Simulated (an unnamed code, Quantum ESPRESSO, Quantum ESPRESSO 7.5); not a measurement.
## Complex bands of CdF2, fluorite type, lattice constant set to 5.538 Å

Aim: how fast states decay in the gap of CdF2, fluorite type, lattice constant set to 5.538 Å.

Main program and level: Quantum ESPRESSO 7.5; plane-wave DFT, LDA, GBRV ultrasoft pseudopotentials (cross-check by the unnamed code with PAW datasets).

This is a report of a sequence of runs, with most program output left out.

## Step 1: Starting point

The structure is cubic, space group Fm-3m (No. 225). Conventional cell: a = 5.538 Å, b = 5.538 Å, c = 5.538 Å, α = 90.00°, β = 90.00°, γ = 90.00°. Nearest to Cd lie 8 F at 2.40 Å. Nearest to F lie 4 Cd at 2.40 Å. Farther neighbours and most contacts between anions are not listed.

## Step 2: Self-consistent run

pwcond needs a cell whose third axis lies along the current and stands perpendicular to the other two.

File scf.in:

```
&control
  prefix = 'scf'
  outdir = './out'
  pseudo_dir = './pseudo'
  calculation = 'scf'
  tprnfor = .true.
/
&system
  ibrav = 0
  nat = 6
  ntyp = 2
  ecutwfc = 40
  ecutrho = 200
  occupations = 'fixed'
  nbnd = 30
/
&electrons
  conv_thr = 1e-09
  mixing_beta = 0.6
  electron_maxstep = 120
/
ATOMIC_SPECIES
  Cd  112.4140  cd_lda_v1.uspp.F.UPF
  F   18.9984  f_lda_v1.4.uspp.F.UPF
CELL_PARAMETERS angstrom
  3.91595735421110 0.00000000000000 0.00000000000000
  0.00000000000000 3.91595735421110 0.00000000000000
  0.00000000000000 0.00000000000000 5.53800000000000
ATOMIC_POSITIONS crystal
  Cd  0.000000000000 0.000000000000 0.000000000000
  F   0.500000000000 0.000000000000 0.250000000000
  F   0.000000000000 0.500000000000 0.250000000000
  Cd  0.500000000000 0.500000000000 0.500000000000
  F   0.500000000000 0.000000000000 0.750000000000
  F   0.000000000000 0.500000000000 0.750000000000
K_POINTS automatic
  6 6 6 0 0 0
```

Launch:

```console
$ OMP_NUM_THREADS=1 mpirun -n 2 pw.x -nk 2 -in scf.in > scf.out
```

This step gave:

| Property | Result |
| --- | --- |
| free energy | -5762.7281 eV |
| valence top, on the run's zero | 3.277 eV |
| conduction bottom, on the run's zero | 5.755 eV |
| gap by band count | 2.477 eV |

The run needed 9 iterations to bring the estimated error under 1e-09 Ry.

## Step 3: Complex band structure

ikind = 0 solves one period of the crystal for all kz, real and complex, at each energy and k across. ewind and epsproj trim the two-dimensional plane-wave basis; nz1 sets the subslabs.

File cbs.in:

```
&inputcond
  outdir = './out'
  prefixl = 'scf'
  band_file = 'cbs'
  ikind = 0
  ewind = 4.0
  epsproj = 1e-05
  nz1 = 7
  energy0 = 9.9
  denergy = -0.3
/
4
  0.00000000 0.00000000 1.00000000
  0.50000000 0.00000000 1.00000000
  0.50000000 0.50000000 1.00000000
  0.25000000 0.00000000 1.00000000
41
```

Launch:

```console
$ OMP_NUM_THREADS=1 mpirun -n 2 pwcond.x -in cbs.in > cbs.out
```

Numbers from this step:

```
peak of the smallest κ at the zone centre : 0.283 Å⁻¹
energy of the peak at the zone centre     : 0.6 eV
peak of the smallest κ at (1/2, 0)        : 0.608 Å⁻¹
peak of the smallest κ at (1/2, 1/2)      : 0.561 Å⁻¹
peak of the smallest κ at (1/4, 0)        : 0.399 Å⁻¹
```

K across = (0, 0) in the cell's reciprocal vectors; values within 0.0025 1/Å of each other count once, columns are sorted by size at each energy, a dash where no further value was kept. The Im kz of the slowest decaying states by energy, zero at the highest filled level of the SCF mesh:

| energy (eV) | decay 1 (Å⁻¹) | decay 2 (Å⁻¹) | decay 3 (Å⁻¹) |
| --- | --- | --- | --- |
| -2.10 | 0.795 | 1.06 | 1.15 |
| -1.80 | 0.847 | 0.993 | 1.16 |
| -1.50 | 0.907 | 0.912 | 1.17 |
| -1.20 | 0.807 | 0.993 | 1.18 |
| -0.90 | 0.662 | 1.16 | 1.19 |
| -0.60 | 0.152 | 0.155 | 0.453 |
| -0.30 | 0.216 | 0.439 | 0.448 |
| 0.00 | 0.252 | 0.305 | 0.506 |
| 0.30 | 0.273 | 0.565 | 0.607 |
| 0.60 | 0.283 | 0.613 | 0.758 |
| 0.90 | 0.283 | 0.655 | 0.84 |
| 1.20 | 0.274 | 0.69 | 0.864 |
| 1.50 | 0.256 | 0.719 | 0.883 |
| 1.80 | 0.226 | 0.745 | 0.898 |
| 2.10 | 0.177 | 0.767 | 0.911 |
| 2.40 | 0.084 | 0.786 | 0.922 |
| 2.70 | 0.802 | 0.931 | 1.15 |
| 3.00 | 0.816 | 0.939 | 1.18 |
| 3.30 | 0.828 | 0.946 | 1.18 |
| 3.60 | 0.837 | 0.952 | 1.18 |
| 4.20 | 0.85 | 0.96 | 1.17 |
| 4.50 | 0.854 | 0.963 | 1.17 |
| 4.80 | 0.857 | 0.965 | 1.17 |
| 5.10 | 0.858 | 0.967 | 1.17 |
| 5.40 | 0.857 | 0.967 | 1.17 |
| 5.70 | 0.856 | 0.968 | 1.17 |
| 6.00 | 0.852 | 0.967 | 1.17 |
| 6.30 | 0.848 | 0.966 | 1.16 |
| 6.60 | 0.841 | 0.964 | 1.16 |
| 6.90 | 0.834 | 0.962 | 0.983 |
| 7.20 | 0.096 | 0.824 | 0.858 |
| 7.50 | 0.16 | 0.756 | 0.814 |
| 8.10 | 0.216 | 0.557 | 0.787 |
| 8.40 | 0.223 | 0.447 | 0.771 |
| 8.70 | 0.19 | 0.33 | 0.753 |
| 9.00 | 0.277 | 0.732 | 0.931 |
| 9.30 | 0.264 | 0.709 | 0.925 |
| 9.60 | 0.253 | 0.682 | 0.917 |
| 9.90 | 0.239 | 0.651 | 0.91 |

K across = (0, 0) in the cell's reciprocal vectors. Re kz of states that move upwards against energy, zero at the highest filled level of the SCF mesh:

```csv
energy (eV),channel 1 (Å⁻¹),channel 2 (Å⁻¹),channel 3 (Å⁻¹)
-2.10,-0.495,0.396,0.396
-1.80,-0.401,0.524,0.524
-1.50,-0.483,-0.483,-0.311
-1.20,-0.339,-0.339,-0.216
-0.90,-0.132,-0.132,-0.0860
-0.60,-,-,-
-0.30,0.555,0.555,-
0.00,-,-,-
0.30,-,-,-
0.60,-,-,-
0.90,-,-,-
1.20,-,-,-
1.50,-,-,-
1.80,-,-,-
2.10,-,-,-
2.40,-,-,-
2.70,0.149,-,-
3.00,0.237,-,-
3.30,0.309,-,-
3.60,0.373,-,-
4.20,0.491,-,-
4.50,0.548,-,-
4.80,-0.531,-,-
5.10,-0.477,-,-
5.40,-0.422,-,-
5.70,-0.368,-,-
6.00,-0.311,-,-
6.30,-0.253,-,-
6.60,-0.188,-,-
6.90,-0.105,-,-
7.20,-,-,-
7.50,-,-,-
8.10,-,-,-
8.40,-,-,-
8.70,-,-,-
9.00,0.186,-,-
9.30,0.360,-,-
9.60,0.477,-,-
9.90,-0.564,-,-
```

K across = (1/2, 0) in the cell's reciprocal vectors; values within 0.0025 1/Å of each other count once, columns are sorted by size at each energy, a dash where no further value was kept. Table of Im kz of the slowest decaying states by energy, zero at the highest filled level of the SCF mesh:

```
energy (eV)  decay 1 (Å⁻¹)  decay 2 (Å⁻¹)  decay 3 (Å⁻¹)
      -2.10          0.131          0.284          0.627
      -1.50          0.457          0.462           1.40
      -0.90          0.364           1.06           1.12
      -0.30          0.105          0.501          0.511
       0.00          0.357          0.712          0.715
       0.30          0.436          0.818          0.821
       0.90          0.522           0.92           1.04
       1.20          0.549          0.955           1.13
       1.80          0.585           1.01              -
       2.40          0.604           1.05           1.23
       3.00          0.608           1.07           1.20
       3.60          0.597           1.09           1.17
       4.20          0.566           1.11           1.13
       4.80          0.507           1.09           1.12
       5.40          0.391           1.06           1.12
       6.00           1.05           1.12           1.24
       6.60          0.253           1.04           1.12
       6.90          0.309           1.05           1.12
       7.50          0.315           1.08           1.11
       8.10          0.228           1.10           1.12
       8.70           1.07           1.09           1.17
       9.30           1.03           1.07           1.21
       9.90          0.137          0.978           1.05
```

K across = (1/2, 1/2) in the cell's reciprocal vectors; values within 0.0025 1/Å of each other count once, columns are sorted by size at each energy, a dash where no further value was kept. Im kz of the slowest decaying states against energy, zero at the highest filled level of the SCF mesh:

```csv
energy (eV),decay 1 (Å⁻¹),decay 2 (Å⁻¹),decay 3 (Å⁻¹)
-2.10,0.529,0.542,1.04
-1.50,0.921,1.03,1.62
-0.90,0.687,1.12,1.61
-0.30,0.272,1.08,1.09
0.00,0.117,1.03,1.04
0.30,0.249,0.622,1.01
0.90,0.377,0.917,0.988
1.20,0.418,0.981,1.00
1.80,0.478,0.969,1.13
2.40,0.518,0.956,1.22
3.00,0.543,0.941,1.30
3.60,0.557,0.923,1.35
4.20,0.561,0.899,1.40
4.80,0.556,0.869,1.40
5.40,0.542,0.826,1.33
6.00,0.517,0.76,1.26
6.60,0.481,0.629,1.18
6.90,0.458,0.463,0.466
7.50,0.398,0.622,1.05
8.10,0.311,0.797,0.965
8.70,0.155,0.822,0.939
9.30,0.71,1.00,-
9.90,0.562,1.07,-
```

K across = (1/4, 0) in the cell's reciprocal vectors; values within 0.0025 1/Å of each other count once, columns are sorted by size at each energy, a dash where no further value was kept. The Im kz of the slowest decaying states by energy, zero at the highest filled level of the SCF mesh:

| energy (eV) | decay 1 (Å⁻¹) | decay 2 (Å⁻¹) | decay 3 (Å⁻¹) |
| --- | --- | --- | --- |
| -2.10 | 0.5 | 0.749 | 1.26 |
| -1.50 | 0.355 | 0.609 | 1.06 |
| -0.90 | 0.216 | 0.452 | 0.456 |
| -0.30 | 0.212 | 0.513 | 0.763 |
| 0.00 | 0.298 | 0.398 | 0.487 |
| 0.30 | 0.342 | 0.516 | 0.641 |
| 0.90 | 0.387 | 0.644 | 0.728 |
| 1.20 | 0.397 | 0.686 | 0.762 |
| 1.80 | 0.395 | 0.745 | 0.816 |
| 2.40 | 0.367 | 0.785 | 0.856 |
| 3.00 | 0.302 | 0.812 | 0.885 |
| 3.60 | 0.16 | 0.831 | 0.906 |
| 4.20 | 0.842 | 0.92 | 0.961 |
| 4.80 | 0.847 | 0.927 | 0.967 |
| 5.40 | 0.844 | 0.929 | 0.97 |
| 6.00 | 0.832 | 0.926 | 0.97 |
| 6.60 | 0.802 | 0.917 | 0.967 |
| 6.90 | 0.772 | 0.911 | 0.965 |
| 7.50 | 0.289 | 0.633 | 0.895 |
| 8.10 | 0.414 | 0.873 | 0.926 |
| 8.70 | 0.298 | 0.846 | 0.88 |
| 9.30 | 0.81 | 0.844 | 0.93 |
| 9.90 | 0.765 | 0.807 | 0.917 |

## Step 4: Complex band structure

cbs.w.in is the input of step 3 with these lines changed:

```diff
@@ -3,5 +3,5 @@
   prefixl = 'scf'
-  band_file = 'cbs'
+  band_file = 'cbs.w'
   ikind = 0
-  ewind = 4.0
+  ewind = 1.0
   epsproj = 1e-05
```

Launch:

```console
$ OMP_NUM_THREADS=1 mpirun -n 2 pwcond.x -in cbs.w.in > cbs.w.out
```

The run finished, but its numbers are not taken as the system's. The fault: channel counts that the second code doesn't bear out, a failure of the reduced basis or of the integration along z.

## Step 5: Complex band structure, with ikind = 1

One more run, with a changed input.

cbs.bad.in is the input of step 3 with these lines changed:

```diff
@@ -3,4 +3,4 @@
   prefixl = 'scf'
-  band_file = 'cbs'
-  ikind = 0
+  tran_file = 'cbs.bad.dat'
+  ikind = 1
   ewind = 4.0
```

Launch:

```console
$ OMP_NUM_THREADS=1 mpirun -n 2 pwcond.x -in cbs.bad.in > cbs.bad.out
```

The input was rejected at the start.

The fault put into the input: a transmission asked without a scattering region (inputcond.ikind = 1).

The message: “do_cond (1): different cut-offs on left lead and scattering region”. ikind = 1 needs a scattering region, which this input doesn't give; ikind = 0 solves the crystal alone.

## Step 6: Cross-check with the unnamed code

A second code with its own PAW datasets, on the same atoms.

Level of this step: plane-wave DFT, LDA, unnamed-code PAW (unnamed code).

File input.yaml:

```yaml
crystal:
  lattice:
    - [3.9159573542, 0.0, 0.0]
    - [0.0, 3.9159573542, 0.0]
    - [0.0, 0.0, 5.538]
  atoms:
    - { symbol: Cd, position: [0.0, 0.0, 0.0] }
    - { symbol: F, position: [0.5, 0.0, 0.25] }
    - { symbol: F, position: [0.0, 0.5, 0.25] }
    - { symbol: Cd, position: [0.5, 0.5, 0.5] }
    - { symbol: F, position: [0.5, 0.0, 0.75] }
    - { symbol: F, position: [0.0, 0.5, 0.75] }
kpoints:
  mp_grid: { grid: [6, 6, 6] }
hamiltonian:
  xc: lda
scf:
  occupations: { method: fixed }
  convergence: { dr2_threshold: 1.0e-09 }
output:
  transmission:
    leads: [[0, 0]]
    kpoints: [[0, 0], [0.5, 0], [0.5, 0.5], [0.25, 0]]
    e_range: [-2.1, 9.9]
    de: 0.3
```

Launch:

```console
$ dft run input.yaml --threads 2 --pin off --max-ram 4096MiB --backend cpu --events-out ev --progress --plain --runs-dir out
```

The job ended after 22 s (2 threads; peak memory 0.52 GiB; 30 s of CPU time).

Read from the output:

- free energy: -19412.2426 eV
- gap by band count: 2.524 eV
- symmetry operations: 32
- slowest decay at the grid energy nearest mid-gap: 0.2784 Å⁻¹
- peak of the smallest κ at the zone centre: 0.2860 Å⁻¹
- energy of the peak at the zone centre: 0.9 eV
- peak of the smallest κ at (1/2, 0): 0.6090 Å⁻¹
- peak of the smallest κ at (1/2, 1/2): 0.5654 Å⁻¹
- peak of the smallest κ at (1/4, 0): 0.4013 Å⁻¹
- valence top, on the run's zero: 4.801 eV

K across = (0, 0) in the cell's reciprocal vectors; values within 0.0025 1/Å of each other count once, columns are sorted by size at each energy, a dash where no further value was kept. Table of Im kz of the slowest decaying states by energy, zero at the highest filled level of the SCF mesh:

```
energy (eV)  decay 1 (Å⁻¹)  decay 2 (Å⁻¹)  decay 3 (Å⁻¹)
      -2.10          0.826           1.06           1.16
      -1.80          0.885          0.998           1.17
      -1.50          0.917          0.960           1.18
      -1.20          0.813           1.08           1.19
      -0.90          0.671           1.15           1.19
      -0.60          0.106          0.149          0.345
      -0.30          0.215          0.393          0.455
       0.00          0.252          0.307          0.517
       0.30          0.274          0.574          0.608
       0.60          0.285          0.622          0.759
       0.90          0.286          0.662          0.820
       1.20          0.278          0.697          0.847
       1.50          0.261          0.727          0.868
       1.80          0.233          0.752          0.885
       2.10          0.187          0.774          0.899
       2.40          0.106          0.793          0.911
       2.70          0.809          0.921           1.15
       3.00          0.823          0.930           1.18
       3.30          0.834          0.937           1.19
       3.60          0.843          0.943           1.19
       4.20          0.857          0.953           1.19
       4.50          0.861          0.956           1.19
       4.80          0.863          0.959           1.19
       5.10          0.864          0.960           1.19
       5.40          0.863          0.962           1.19
       5.70          0.861          0.962           1.19
       6.00          0.858          0.962           1.18
       6.30          0.853          0.961           1.18
       6.60          0.847          0.959           1.17
       6.90          0.839          0.957          0.966
       7.20         0.0863          0.830          0.852
       7.50          0.156          0.754          0.819
       8.10          0.218          0.559          0.793
       8.40          0.230          0.448          0.777
       8.70          0.216          0.323          0.759
       9.00          0.266          0.738          0.927
       9.30          0.257          0.715          0.921
       9.60          0.249          0.689          0.914
       9.90          0.236          0.658          0.906
```

K across = (0, 0) in the cell's reciprocal vectors. Re kz of states that move upwards against energy, zero at the highest filled level of the SCF mesh:

```csv
energy (eV),channel 1 (Å⁻¹),channel 2 (Å⁻¹),channel 3 (Å⁻¹)
-2.10,-0.500,0.392,0.392
-1.80,-0.406,0.522,0.522
-1.50,-0.483,-0.483,-0.316
-1.20,-0.340,-0.340,-0.221
-0.90,-0.140,-0.140,-0.0950
-0.60,-,-,-
-0.30,0.559,0.559,-
0.00,-,-,-
0.30,-,-,-
0.60,-,-,-
0.90,-,-,-
1.20,-,-,-
1.50,-,-,-
1.80,-,-,-
2.10,-,-,-
2.40,-,-,-
2.70,0.132,-,-
3.00,0.226,-,-
3.30,0.299,-,-
3.60,0.365,-,-
4.20,0.484,-,-
4.50,0.541,-,-
4.80,-0.538,-,-
5.10,-0.484,-,-
5.40,-0.429,-,-
5.70,-0.374,-,-
6.00,-0.318,-,-
6.30,-0.260,-,-
6.60,-0.196,-,-
6.90,-0.116,-,-
7.20,-,-,-
7.50,-,-,-
8.10,-,-,-
8.40,-,-,-
8.70,-,-,-
9.00,0.147,-,-
9.30,0.344,-,-
9.60,0.465,-,-
9.90,0.561,-,-
```

K across = (1/2, 0) in the cell's reciprocal vectors; values within 0.0025 1/Å of each other count once, columns are sorted by size at each energy, a dash where no further value was kept. Im kz of the slowest decaying states against energy, zero at the highest filled level of the SCF mesh:

| energy (eV) | decay 1 (Å⁻¹) | decay 2 (Å⁻¹) | decay 3 (Å⁻¹) |
| --- | --- | --- | --- |
| -2.10 | 0.150 | 0.290 | 0.654 |
| -1.50 | 0.469 | 1.41 | - |
| -0.90 | 0.367 | 0.915 | 1.41 |
| -0.30 | 0.0903 | 0.508 | 0.563 |
| 0.00 | 0.351 | 0.723 | 0.738 |
| 0.30 | 0.431 | 0.814 | 0.863 |
| 0.90 | 0.519 | 0.919 | 1.07 |
| 1.20 | 0.547 | 0.954 | 1.16 |
| 1.80 | 0.584 | 1.01 | 1.26 |
| 2.40 | 0.604 | 1.05 | 1.25 |
| 3.00 | 0.609 | 1.08 | 1.21 |
| 3.60 | 0.598 | 1.10 | 1.18 |
| 4.20 | 0.569 | 1.11 | 1.14 |
| 4.80 | 0.512 | 1.10 | 1.12 |
| 5.40 | 0.400 | 1.07 | 1.13 |
| 6.00 | 1.05 | 1.13 | 1.24 |
| 6.60 | 0.244 | 1.05 | 1.12 |
| 6.90 | 0.306 | 1.06 | 1.12 |
| 7.50 | 0.318 | 1.08 | 1.11 |
| 8.10 | 0.236 | 1.10 | 1.12 |
| 8.70 | 1.07 | 1.09 | 1.17 |
| 9.30 | 1.02 | 1.07 | 1.22 |
| 9.90 | 0.133 | 0.976 | 1.05 |

K across = (1/2, 1/2) in the cell's reciprocal vectors; values within 0.0025 1/Å of each other count once, columns are sorted by size at each energy, a dash where no further value was kept. The Im kz of the slowest decaying states by energy, zero at the highest filled level of the SCF mesh:

| energy (eV) | decay 1 (Å⁻¹) | decay 2 (Å⁻¹) | decay 3 (Å⁻¹) |
| --- | --- | --- | --- |
| -2.10 | 0.556 | 1.05 | 1.24 |
| -1.80 | 0.789 | 0.999 | 1.18 |
| -1.20 | 0.836 | 1.09 | - |
| -0.90 | 0.699 | 1.13 | - |
| -0.30 | 0.262 | 1.04 | 1.34 |
| 0.00 | 0.0389 | 0.119 | 1.01 |
| 0.30 | 0.251 | 0.627 | 0.995 |
| 0.90 | 0.379 | 0.923 | 0.978 |
| 1.20 | 0.421 | 0.973 | 1.01 |
| 1.50 | 0.454 | 0.968 | 1.08 |
| 2.10 | 0.503 | 0.957 | 1.19 |
| 2.40 | 0.521 | 0.951 | 1.23 |
| 3.00 | 0.547 | 0.937 | 1.30 |
| 3.30 | 0.555 | 0.929 | 1.34 |
| 3.60 | 0.561 | 0.919 | 1.36 |
| 4.20 | 0.565 | 0.897 | 1.41 |
| 4.50 | 0.564 | 0.883 | 1.43 |
| 4.80 | 0.561 | 0.867 | 1.41 |
| 5.40 | 0.547 | 0.825 | 1.34 |
| 5.70 | 0.536 | 0.797 | 1.30 |
| 6.30 | 0.507 | 0.711 | 1.23 |
| 6.60 | 0.487 | 0.636 | 1.19 |
| 6.90 | 0.465 | 0.485 | 1.15 |
| 7.50 | 0.406 | 0.609 | 1.06 |
| 7.80 | 0.368 | 0.721 | 1.01 |
| 8.10 | 0.321 | 0.793 | 0.969 |
| 8.70 | 0.175 | 0.826 | 0.935 |
| 9.00 | 0.777 | 0.967 | 1.22 |
| 9.60 | 0.645 | 1.03 | 1.19 |
| 9.90 | 0.566 | 1.07 | 1.18 |

K across = (1/4, 0) in the cell's reciprocal vectors; values within 0.0025 1/Å of each other count once, columns are sorted by size at each energy, a dash where no further value was kept. Table of Im kz of the slowest decaying states by energy, zero at the highest filled level of the SCF mesh:

```csv
energy (eV),decay 1 (Å⁻¹),decay 2 (Å⁻¹),decay 3 (Å⁻¹)
-2.10,0.523,0.748,1.27
-1.80,0.587,0.603,1.17
-1.20,0.0322,0.350,0.624
-0.90,0.210,0.456,0.492
-0.30,0.207,0.523,0.850
0.00,0.296,0.390,0.500
0.30,0.341,0.510,0.648
0.90,0.388,0.639,0.734
1.20,0.398,0.681,0.768
1.50,0.401,0.714,0.797
2.10,0.388,0.763,0.843
2.40,0.371,0.781,0.862
3.00,0.309,0.809,0.891
3.30,0.256,0.820,0.902
3.60,0.174,0.828,0.912
4.20,0.840,0.925,0.963
4.50,0.843,0.930,0.967
4.80,0.844,0.933,0.970
5.40,0.842,0.934,0.973
5.70,0.838,0.933,0.973
6.30,0.819,0.927,0.972
6.60,0.801,0.923,0.970
6.90,0.772,0.916,0.968
7.50,0.279,0.639,0.900
7.80,0.447,0.890,0.957
8.10,0.416,0.879,0.922
8.70,0.305,0.851,0.877
9.00,0.209,0.834,0.859
9.60,0.795,0.824,0.925
9.90,0.771,0.806,0.919
```

## Step 7: Worked from the printed numbers

T falls as exp(−2κd). With κ = 0.272 1/Å, 10 Å of barrier pass exp(−2 × 0.272 × 10) = 0.0044 of that channel, interfaces aside.

## Step 8: Outcome

```
gap on the SCF mesh                                                  : 2.48 eV
smallest κ at mid-gap among the four k points, at the zone centre    : 0.272 Å⁻¹
peak of the smallest κ in the stop band at the zone centre           : 0.283 Å⁻¹
peak of the smallest κ in the stop band at (1/2, 0)                  : 0.608 Å⁻¹
peak of the smallest κ in the stop band at (1/2, 1/2)                : 0.561 Å⁻¹
peak of the smallest κ in the stop band at (1/4, 0)                  : 0.399 Å⁻¹
energy of the peak at the zone centre, over the highest filled level : 0.60 eV
peak at the zone centre by unnamed                                   : 0.286 Å⁻¹
```

With a gap of 2.48 eV on the mesh, the smallest κ at mid-gap among the four k points, at the zone centre is 0.272 Å⁻¹ (LDA, GBRV ultrasoft). For a barrier with the Fermi level at mid-gap the slowest state found, at the zone centre, loses a factor of ten in probability every 4.2 Å or so. Stop bands away from the zone centre are mostly wider than the gap, so their peaks can lie above the conduction bottom. At the zone centre pwcond's peak is 0.283 and the unnamed code's 0.286 1/Å, 1 % apart. The cell is the a/√2 one, turned by 45°, with two primitive cells, so X along [001] folds onto kz = 0. A semilocal gap is too small, often by a third to a half and by more in narrow-gap crystals, so real barriers decay faster. Spin-orbit coupling is left out; depending on the atoms that carry the levels of interest, it can split and shift them by tens to hundreds of meV.

[Logs are printed without paths, hosts, clocks, repeated set-up lines and the standing remarks that a program may print on its own settings, such as how far it seeks lower states.]

[Hosts, paths, dates, database ids (printed as entryN), source tags and the programs' standing remarks are cut or masked in the printed files.]

[Maps of the electrostatic potential energy from the unnamed code leave out the sawtooth potential of an applied field or a dipole correction, so their vacuum need not be flat; planar profiles and work functions include it.]
